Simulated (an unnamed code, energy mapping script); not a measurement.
# Spin model of GdTe in the rock-salt structure from collinear orders

Wanted: the magnetic order of GdTe in the rock-salt structure, its couplings and an estimate of its ordering temperature, by PBEsol+U (12 eV).

Calculated with the unnamed code; PBEsol with U = 12 eV on Gd f, ortho-atomic projectors; plane waves, U on orthogonalised atomic orbitals unless named otherwise, collinear spin, no spin–orbit coupling.

This is a report of a sequence of runs, with most program output left out.

### 1. The structure

Symmetry: Fm-3m, No. 225, cubic system. Conventional cell: a = 6.139 Å, b = 6.139 Å, c = 6.139 Å, α = 90.00°, β = 90.00°, γ = 90.00°. Nearest to Gd lie 6 Te at 3.07 Å. Te has 6 Gd at 3.07 Å nearest. rocksalt prototype, lattice guessed from radii. Farther neighbours and most contacts between anions are not listed.

This cell was built for the study (rocksalt prototype, lattice guessed from radii), not taken from an experiment; the compound need not form in this structure.

The cell was relaxed beforehand in the unnamed code under PBEsol with U = 6 eV on Gd f, ortho-atomic projectors, from parallel moments.

The U corrects the self-interaction that lets semilocal functionals spread d and f electrons too far. Its value here is typed, not computed.

### 2. One set of occupation matrices for all orders

A corrected shell can settle in several orbital fillings. One parallel run, with an occupation width a fifth wider than the orders use, therefore is to supply the occupation matrices. All orders start from them.

input.yaml

```yaml
crystal:
  lattice:
    - [0.0, 3.069465615, 3.069465615]
    - [3.069465615, 0.0, 3.069465615]
    - [3.069465615, 3.069465615, 0.0]
  atoms:
    - { symbol: Gd, position: [0.0, 0.0, 0.0], spin: 7.0 }
    - { symbol: Te, position: [0.5, 0.5, 0.5] }
magnetization:
  spin_polarized: true
kpoints:
  mp_grid: { grid: [9, 9, 9] }
hamiltonian:
  xc: pbesol
  hubbard:
    sites: [{ species: Gd, l: f, u_eff: 12.0 }]
    projectors: ortho-atomic
scf:
  occupations: { method: fermi_dirac, width: 0.06 }
output:
  eigenvalues: true
```

On the command line:

```
$ dft run input.yaml --threads 4 --pin off --max-ram 8192MiB --backend cpu --events-out ev --progress --plain --runs-dir out
```

The job ended after 2.6 s (4 threads of Arm Neoverse V2, shared host; peak memory 0.46 GiB; 8.2 s of CPU time).

Read from the output:

```
final state                       : ferromagnetic
electrons in the corrected shells : 7.006 e
largest moment                    : 7.133 μB
```

### 3. Parallel start in cell A (4 atoms)

The parallel order is the zero of energy for this cell and mesh.

input.yaml

```yaml
crystal:
  lattice:
    - [0.0, -3.069465615, -3.069465615]
    - [0.0, 3.069465615, -3.069465615]
    - [6.13893123, 0.0, 0.0]
  atoms:
    - { symbol: Gd, position: [0.5, 0.5, 0.5], spin: 7.0 }
    - { symbol: Gd, position: [0.0, 0.0, 0.0], spin: 7.0 }
    - { symbol: Te, position: [0.5, 0.5, 0.0] }
    - { symbol: Te, position: [0.0, 0.0, 0.5] }
magnetization:
  spin_polarized: true
kpoints:
  mp_grid: { grid: [7, 7, 5] }
hamiltonian:
  xc: pbesol
  hubbard:
    sites:
      - { species: Gd, l: f, u_eff: 12.0 }
      - { site: 0, l: f, u_eff: 12.0, starting_ns: [{ spin: up, occupation_matrix: gd1_major }, { spin: down, occupation_matrix: gd1_minor }] }
      - { site: 1, l: f, u_eff: 12.0, starting_ns: [{ spin: up, occupation_matrix: gd1_major }, { spin: down, occupation_matrix: gd1_minor }] }
    projectors: ortho-atomic
    occupation_matrices:
      gd1_major:
        matrix:
          - [0.999, 0.0, 0.0, 0.0, 0.0, 0.0, 0.0]
          - [0.0, 0.999, 0.0, 0.0, 0.0, 0.0, 0.0]
          - [0.0, 0.0, 0.999, 0.0, 0.0, 0.0, 0.0]
          - [0.0, 0.0, 0.0, 0.999, 0.0, 0.0, 0.0]
          - [0.0, 0.0, 0.0, 0.0, 0.999, 0.0, 0.0]
          - [0.0, 0.0, 0.0, 0.0, 0.0, 0.999, 0.0]
          - [0.0, 0.0, 0.0, 0.0, 0.0, 0.0, 0.999]
      gd1_minor:
        matrix:
          - [0.003, 0.0, 0.0, 0.0, 0.0, 0.0, 0.0]
          - [0.0, 0.002, 0.0, 0.0, 0.0, -0.001, 0.0]
          - [0.0, 0.0, 0.002, 0.0, 0.0, 0.0, 0.001]
          - [0.0, 0.0, 0.0, 0.001, 0.0, 0.0, 0.0]
          - [0.0, 0.0, 0.0, 0.0, 0.001, 0.0, 0.0]
          - [0.0, -0.001, 0.0, 0.0, 0.0, 0.002, 0.0]
          - [0.0, 0.0, 0.001, 0.0, 0.0, 0.0, 0.002]
scf:
  occupations: { method: fermi_dirac, width: 0.05 }
output:
  eigenvalues: true
```

Run time: 11 s. Hardware: 4 threads; peak memory 0.77 GiB; 41 s of CPU time.

Spin moment in the sphere by atom:

```csv
atom,spin moment in the sphere (μB)
Gd1,7.15
Gd2,7.15
Te3,-0.05
Te4,-0.05
```

The run ends ferromagnetic.

### 4. Order 2: compensated +−, cell A of 4 atoms

This order reverses 8 of the 12 neighbours at 4.34 Å and 0 of the 6 neighbours at 6.14 Å, counted for an average magnetic atom.

Changes to input.yaml since step 3:

```diff
@@ -7,3 +7,3 @@
     - { symbol: Gd, position: [0.5, 0.5, 0.5], spin: 7.0 }
-    - { symbol: Gd, position: [0.0, 0.0, 0.0], spin: 7.0 }
+    - { symbol: Gd, position: [0.0, 0.0, 0.0], spin: -7.0 }
     - { symbol: Te, position: [0.5, 0.5, 0.0] }
@@ -20,3 +20,3 @@
       - { site: 0, l: f, u_eff: 12.0, starting_ns: [{ spin: up, occupation_matrix: gd1_major }, { spin: down, occupation_matrix: gd1_minor }] }
-      - { site: 1, l: f, u_eff: 12.0, starting_ns: [{ spin: up, occupation_matrix: gd1_major }, { spin: down, occupation_matrix: gd1_minor }] }
+      - { site: 1, l: f, u_eff: 12.0, starting_ns: [{ spin: up, occupation_matrix: gd1_minor }, { spin: down, occupation_matrix: gd1_major }] }
     projectors: ortho-atomic
```

It took 14 s on 4 threads; peak memory 0.81 GiB.

Spin moment in the sphere by atom:

```csv
atom,spin moment in the sphere (μB)
Gd1,7.14
Gd2,-7.14
Te3,0.01
Te4,-0.01
```

The run ends antiferromagnetic, 0.91 meV a magnetic atom below the parallel order of its cell (energies taken at zero occupation width, not the printed F).

### 5. Run 3 (parallel; cell B, 4 atoms)

A new cell needs its own zero of energy.

This run holds the same structure in another cell (c 6.139 → 7.519 Å, α 90.0 → 73.2°, β 90.0 → 73.2°, γ 90.0 → 60.0°).

Changes to input.yaml since step 4:

```diff
@@ -3,9 +3,9 @@
     - [0.0, -3.069465615, -3.069465615]
-    - [0.0, 3.069465615, -3.069465615]
-    - [6.13893123, 0.0, 0.0]
+    - [-3.069465615, 0.0, -3.069465615]
+    - [3.069465615, 3.069465615, -6.13893123]
   atoms:
     - { symbol: Gd, position: [0.5, 0.5, 0.5], spin: 7.0 }
-    - { symbol: Gd, position: [0.0, 0.0, 0.0], spin: -7.0 }
-    - { symbol: Te, position: [0.5, 0.5, 0.0] }
-    - { symbol: Te, position: [0.0, 0.0, 0.5] }
+    - { symbol: Gd, position: [0.0, 0.0, 0.0], spin: 7.0 }
+    - { symbol: Te, position: [0.75, 0.75, 0.75] }
+    - { symbol: Te, position: [0.25, 0.25, 0.25] }
 magnetization:
@@ -13,3 +13,3 @@
 kpoints:
-  mp_grid: { grid: [7, 7, 5] }
+  mp_grid: { grid: [9, 9, 9] }
 hamiltonian:
@@ -20,3 +20,3 @@
       - { site: 0, l: f, u_eff: 12.0, starting_ns: [{ spin: up, occupation_matrix: gd1_major }, { spin: down, occupation_matrix: gd1_minor }] }
-      - { site: 1, l: f, u_eff: 12.0, starting_ns: [{ spin: up, occupation_matrix: gd1_minor }, { spin: down, occupation_matrix: gd1_major }] }
+      - { site: 1, l: f, u_eff: 12.0, starting_ns: [{ spin: up, occupation_matrix: gd1_major }, { spin: down, occupation_matrix: gd1_minor }] }
     projectors: ortho-atomic
```

It took 57 s on 4 threads; peak memory 1.9 GiB; 3.6 min of CPU time.

The run ends ferromagnetic. For each magnetic atom its energy differs from the parallel run of the first cell by -2.43 meV, an error that one common reference would have brought in.

### 6. Order 4: compensated +−, cell B of 4 atoms

This order reverses 6 of the 12 neighbours at 4.34 Å and 6 of the 6 neighbours at 6.14 Å, counted for an average magnetic atom.

Changes to input.yaml since step 5:

```diff
@@ -7,3 +7,3 @@
     - { symbol: Gd, position: [0.5, 0.5, 0.5], spin: 7.0 }
-    - { symbol: Gd, position: [0.0, 0.0, 0.0], spin: 7.0 }
+    - { symbol: Gd, position: [0.0, 0.0, 0.0], spin: -7.0 }
     - { symbol: Te, position: [0.75, 0.75, 0.75] }
@@ -20,3 +20,3 @@
       - { site: 0, l: f, u_eff: 12.0, starting_ns: [{ spin: up, occupation_matrix: gd1_major }, { spin: down, occupation_matrix: gd1_minor }] }
-      - { site: 1, l: f, u_eff: 12.0, starting_ns: [{ spin: up, occupation_matrix: gd1_major }, { spin: down, occupation_matrix: gd1_minor }] }
+      - { site: 1, l: f, u_eff: 12.0, starting_ns: [{ spin: up, occupation_matrix: gd1_minor }, { spin: down, occupation_matrix: gd1_major }] }
     projectors: ortho-atomic
```

Run time: 29 s. Hardware: 4 threads; peak memory 1.9 GiB.

The run ends antiferromagnetic, 24.18 meV a magnetic atom below the parallel order of its cell (energies taken at zero occupation width, not the printed F).

### 7. Parallel start in cell C (6 atoms)

Changes to input.yaml since step 6:

```diff
@@ -2,10 +2,12 @@
   lattice:
-    - [0.0, -3.069465615, -3.069465615]
+    - [0.0, 3.069465615, 3.069465615]
     - [-3.069465615, 0.0, -3.069465615]
-    - [3.069465615, 3.069465615, -6.13893123]
+    - [-6.13893123, -6.13893123, 6.13893123]
   atoms:
-    - { symbol: Gd, position: [0.5, 0.5, 0.5], spin: 7.0 }
-    - { symbol: Gd, position: [0.0, 0.0, 0.0], spin: -7.0 }
-    - { symbol: Te, position: [0.75, 0.75, 0.75] }
-    - { symbol: Te, position: [0.25, 0.25, 0.25] }
+    - { symbol: Gd, position: [0.0, 0.0, 0.0], spin: 7.0 }
+    - { symbol: Gd, position: [0.333333333, 0.666666667, 0.666666667], spin: 7.0 }
+    - { symbol: Gd, position: [0.666666667, 0.333333333, 0.333333333], spin: 7.0 }
+    - { symbol: Te, position: [0.666666667, 0.333333333, 0.833333333] }
+    - { symbol: Te, position: [0.0, 0.0, 0.5] }
+    - { symbol: Te, position: [0.333333333, 0.666666667, 0.166666667] }
 magnetization:
@@ -13,3 +15,3 @@
 kpoints:
-  mp_grid: { grid: [9, 9, 9] }
+  mp_grid: { grid: [8, 8, 3] }
 hamiltonian:
@@ -20,3 +22,4 @@
       - { site: 0, l: f, u_eff: 12.0, starting_ns: [{ spin: up, occupation_matrix: gd1_major }, { spin: down, occupation_matrix: gd1_minor }] }
-      - { site: 1, l: f, u_eff: 12.0, starting_ns: [{ spin: up, occupation_matrix: gd1_minor }, { spin: down, occupation_matrix: gd1_major }] }
+      - { site: 1, l: f, u_eff: 12.0, starting_ns: [{ spin: up, occupation_matrix: gd1_major }, { spin: down, occupation_matrix: gd1_minor }] }
+      - { site: 2, l: f, u_eff: 12.0, starting_ns: [{ spin: up, occupation_matrix: gd1_major }, { spin: down, occupation_matrix: gd1_minor }] }
     projectors: ortho-atomic
```

Wall time 39 s (4 threads); peak memory 1.5 GiB.

The run ends ferromagnetic. For each magnetic atom its energy differs from the parallel run of the first cell by -6.84 meV, an error that one common reference would have brought in.

### 8. Uncompensated ++− start in cell C (6 atoms)

This order reverses 4 of the 12 neighbours at 4.34 Å and 4 of the 6 neighbours at 6.14 Å, counted for an average magnetic atom.

Changes to input.yaml since step 7:

```diff
@@ -8,3 +8,3 @@
     - { symbol: Gd, position: [0.333333333, 0.666666667, 0.666666667], spin: 7.0 }
-    - { symbol: Gd, position: [0.666666667, 0.333333333, 0.333333333], spin: 7.0 }
+    - { symbol: Gd, position: [0.666666667, 0.333333333, 0.333333333], spin: -7.0 }
     - { symbol: Te, position: [0.666666667, 0.333333333, 0.833333333] }
@@ -23,3 +23,3 @@
       - { site: 1, l: f, u_eff: 12.0, starting_ns: [{ spin: up, occupation_matrix: gd1_major }, { spin: down, occupation_matrix: gd1_minor }] }
-      - { site: 2, l: f, u_eff: 12.0, starting_ns: [{ spin: up, occupation_matrix: gd1_major }, { spin: down, occupation_matrix: gd1_minor }] }
+      - { site: 2, l: f, u_eff: 12.0, starting_ns: [{ spin: up, occupation_matrix: gd1_minor }, { spin: down, occupation_matrix: gd1_major }] }
     projectors: ortho-atomic
```

Wall time 31 s (4 threads); peak memory 1.5 GiB; 2 min of CPU time.

The run ends ferrimagnetic, 3.06 meV a magnetic atom below the parallel order of its cell (energies taken at zero occupation width, not the printed F).

### 9. Parallel start in cell D (6 atoms)

The parallel order again, as the reference for this cell.

This run holds the same structure in another cell (c 10.633 → 9.707 Å, α 90.0 → 102.9°, β 90.0 → 102.9°, γ 120.0 → 90.0°).

Changes to input.yaml since step 8:

```diff
@@ -3,11 +3,11 @@
     - [0.0, 3.069465615, 3.069465615]
-    - [-3.069465615, 0.0, -3.069465615]
-    - [-6.13893123, -6.13893123, 6.13893123]
+    - [0.0, 3.069465615, -3.069465615]
+    - [-9.208396845, -3.069465615, 0.0]
   atoms:
     - { symbol: Gd, position: [0.0, 0.0, 0.0], spin: 7.0 }
-    - { symbol: Gd, position: [0.333333333, 0.666666667, 0.666666667], spin: 7.0 }
-    - { symbol: Gd, position: [0.666666667, 0.333333333, 0.333333333], spin: -7.0 }
-    - { symbol: Te, position: [0.666666667, 0.333333333, 0.833333333] }
-    - { symbol: Te, position: [0.0, 0.0, 0.5] }
-    - { symbol: Te, position: [0.333333333, 0.666666667, 0.166666667] }
+    - { symbol: Gd, position: [0.333333333, 0.333333333, 0.666666667], spin: 7.0 }
+    - { symbol: Gd, position: [0.666666667, 0.666666667, 0.333333333], spin: 7.0 }
+    - { symbol: Te, position: [0.833333333, 0.833333333, 0.666666667] }
+    - { symbol: Te, position: [0.166666667, 0.166666667, 0.333333333] }
+    - { symbol: Te, position: [0.5, 0.5, 0.0] }
 magnetization:
@@ -15,3 +15,3 @@
 kpoints:
-  mp_grid: { grid: [8, 8, 3] }
+  mp_grid: { grid: [8, 8, 8] }
 hamiltonian:
@@ -23,3 +23,3 @@
       - { site: 1, l: f, u_eff: 12.0, starting_ns: [{ spin: up, occupation_matrix: gd1_major }, { spin: down, occupation_matrix: gd1_minor }] }
-      - { site: 2, l: f, u_eff: 12.0, starting_ns: [{ spin: up, occupation_matrix: gd1_minor }, { spin: down, occupation_matrix: gd1_major }] }
+      - { site: 2, l: f, u_eff: 12.0, starting_ns: [{ spin: up, occupation_matrix: gd1_major }, { spin: down, occupation_matrix: gd1_minor }] }
     projectors: ortho-atomic
```

Elapsed: 60 s, on 4 threads; peak memory 2.1 GiB.

The run ends ferromagnetic. For each magnetic atom its energy differs from the parallel run of the first cell by -4.54 meV, an error that one common reference would have brought in.

### 10. Order 8: uncompensated ++−, cell D of 6 atoms

This order reverses 5.33 of the 12 neighbours at 4.34 Å and 1.33 of the 6 neighbours at 6.14 Å, counted for an average magnetic atom.

Changes to input.yaml since step 9:

```diff
@@ -8,3 +8,3 @@
     - { symbol: Gd, position: [0.333333333, 0.333333333, 0.666666667], spin: 7.0 }
-    - { symbol: Gd, position: [0.666666667, 0.666666667, 0.333333333], spin: 7.0 }
+    - { symbol: Gd, position: [0.666666667, 0.666666667, 0.333333333], spin: -7.0 }
     - { symbol: Te, position: [0.833333333, 0.833333333, 0.666666667] }
@@ -23,3 +23,3 @@
       - { site: 1, l: f, u_eff: 12.0, starting_ns: [{ spin: up, occupation_matrix: gd1_major }, { spin: down, occupation_matrix: gd1_minor }] }
-      - { site: 2, l: f, u_eff: 12.0, starting_ns: [{ spin: up, occupation_matrix: gd1_major }, { spin: down, occupation_matrix: gd1_minor }] }
+      - { site: 2, l: f, u_eff: 12.0, starting_ns: [{ spin: up, occupation_matrix: gd1_minor }, { spin: down, occupation_matrix: gd1_major }] }
     projectors: ortho-atomic
```

Run time: 47 s. Hardware: 4 threads; peak memory 2.1 GiB.

The run ends ferrimagnetic, 0.98 meV a magnetic atom above the parallel order of its cell (energies taken at zero occupation width, not the printed F).

### 11. From energies to couplings

Each energy difference is a sum of couplings weighted by the pairs that the order reverses. A few near shells are fitted to the differences by least squares. Energies are those extrapolated to zero occupation width, not the free energies F.

The orders side by side; each is measured from the parallel order in the same cell and on the same mesh:

```csv
order,atoms,energy (meV a magnetic atom),moments (μB),moments kept as typed,"opposed neighbours at 4.34, 6.14 Å"
parallel in cell A,4,0.00,7.15,yes,"0, 0"
compensated +− in cell A,4,-0.91,7.14,yes,"8, 0"
parallel in cell B,4,0.00,7.14,yes,"0, 0"
compensated +− in cell B,4,-24.18,7.21,yes,"6, 6"
parallel in cell C,6,0.00,7.16,yes,"0, 0"
uncompensated ++− in cell C,6,-3.06,7.18,yes,"4, 4"
parallel in cell D,6,0.00,7.16,yes,"0, 0"
uncompensated ++− in cell D,6,0.98,7.16 to 7.17,yes,"5.33, 1.33"
```

Fitted to E = −Σ J e·e over ordered pairs of unit vectors (J > 0 favours parallel moments):

```csv
pair,distance (Å),neighbours,J (meV)
Gd–Gd,4.34,12,0.0765
Gd–Gd,6.14,6,-1.53
```

Adding the shell at 7.52 Å gives -2.1, -1.7 and 0.95 meV.

Limits of this fit: it misses the energies by up to 8.6 meV, so no temperature is drawn; the parallel runs differ by 6.8 meV between cells, so mesh or basis is not converged.

### 12. Against another level

The first set of orders, under PBEsol+U (1.98 eV), took 19 min of CPU time summed over its finished orders (seed run apart), these 18 min.

```csv
quantity,this set,first set
"J at 4.34 Å, meV",0.0765,-0.494
"J at 6.14 Å, meV",-1.53,-2.09
```

The coupling that led in the first set goes from -2.09 to -1.53 meV.

### 13. Outcome

* lowest order tried: compensated +− in cell B
* largest fitted value, Gd–Gd at 6.14 Å: -1.53 meV

Of the orders tried, GdTe in the rock-salt structure prefers the order “compensated +− in cell B” under PBEsol+U (12 eV), with 6 of 12 neighbours at 4.34 Å and 6 of 6 neighbours at 6.14 Å opposed. The coupling at 6.14 Å is 0.73 times that of the first set, at 0.96 times the CPU time. The largest fitted coupling is the Gd–Gd pair at 6.14 Å, antiferromagnetic at -1.5 meV, across a ligand at about 180°. The orders also reverse pairs at 7.52 and 8.68 Å, which are not fitted, so the fitted values hold their part too. With 4 differences for 2 couplings the fit misses by 8.6 meV at most, which is not small: farther shells, terms beyond the Heisenberg form or the mesh can cause that. In the fitted orders moments change by up to 0.91 % against the parallel run of the same cell, so their size stays put. Every order is gapless on its mesh at this level. In a metal exchange reaches farther, and a short model of fixed moments is less apt. The fit is in doubt: the parallel runs differ by 6.8 meV between cells, so mesh or basis is not converged. The couplings are then rough, the small ones most of all. The cell was built from a prototype and relaxed; a distortion that needs a larger cell, or another structure that the compound may prefer, is not captured.

[Logs and program files are shortened in this print: banners, set-up blocks, solver, clock and traceback lines can be left out without a mark of their own.]

[Logs are printed without paths, hosts, clocks, repeated set-up lines and the standing remarks that a program may print on its own settings, such as how far it seeks lower states.]

[Hosts, paths, dates, database ids (printed as entryN), source tags and the programs' standing remarks are cut or masked in the printed files.]

[Where a cell is said to come from a database of computed structures, the database is the Materials Project.]
